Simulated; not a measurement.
Rows from a G0W0 calculation on Al5GaSb6 (zincblende [001] superlattice) (G0W0 on LDA, plane waves, PAW; PAW set soft_1; 4×4×2 mesh, 358 empty bands, screening to 60 eV, PAW set soft_1 files), in eV. Spin-orbit coupling is left out.

| row | k | band | start | Σx | Σc at the solution | Vxc |
| --- | --- | --- | --- | --- | --- | --- |
| A | (0.000, 0.000, -0.500) | v1 | 6.293 | -14.679 | 1.116 | -13.570 |
| B | Γ | c2 | 7.619 | -5.496 | -3.609 | -9.399 |
| C | (0.000, 0.000, -0.500) | c1 | 7.487 | -6.584 | -3.442 | -10.399 |
| D | Γ | v1 | 6.539 | -14.442 | 0.767 | -13.736 |
| E | Γ | c1 | 7.468 | -8.420 | -3.369 | -12.389 |
| F | (0.000, 0.000, -0.500) | c2 | 7.651 | -6.124 | -3.536 | -9.991 |

**Question.** Work out each quasiparticle level and how far it moved.

The quasiparticle equation reads E = start + Σx + Σc(E) − Vxc.

| row | E (eV) | shift (eV) |
| --- | --- | --- |
| A | 6.299 | +0.006 |
| B | 7.913 | +0.295 |
| C | 7.861 | +0.373 |
| D | 6.601 | +0.062 |
| E | 8.068 | +0.600 |
| F | 7.983 | +0.331 |

The gap over the computed points goes from 0.93 eV to 1.26 eV.

Limits: not at the basis limit; no spin-orbit coupling; coarse k mesh.

Run time: 54 s on 1 × NVIDIA H100 80GB HBM3 (shared by up to 6 runs) with 3 threads of AMD EPYC 7R13 (Zen 3), shared host (G0W0, LDA, Al5GaSb6, 12 atoms, k-mesh 4×4×2, cutoff 420 eV, 358 empty bands, screening cutoff 60 eV, contour deformation).

[Runs of the session that timed out or met a known fault of the program may be left out.]

[Cells called generated may have been cut or substituted from an entry of the Crystallography Open Database or the Materials Project.]

[Hosts, paths, dates, database ids (printed as entryN), source tags and the programs' standing remarks are cut or masked in the printed files.]
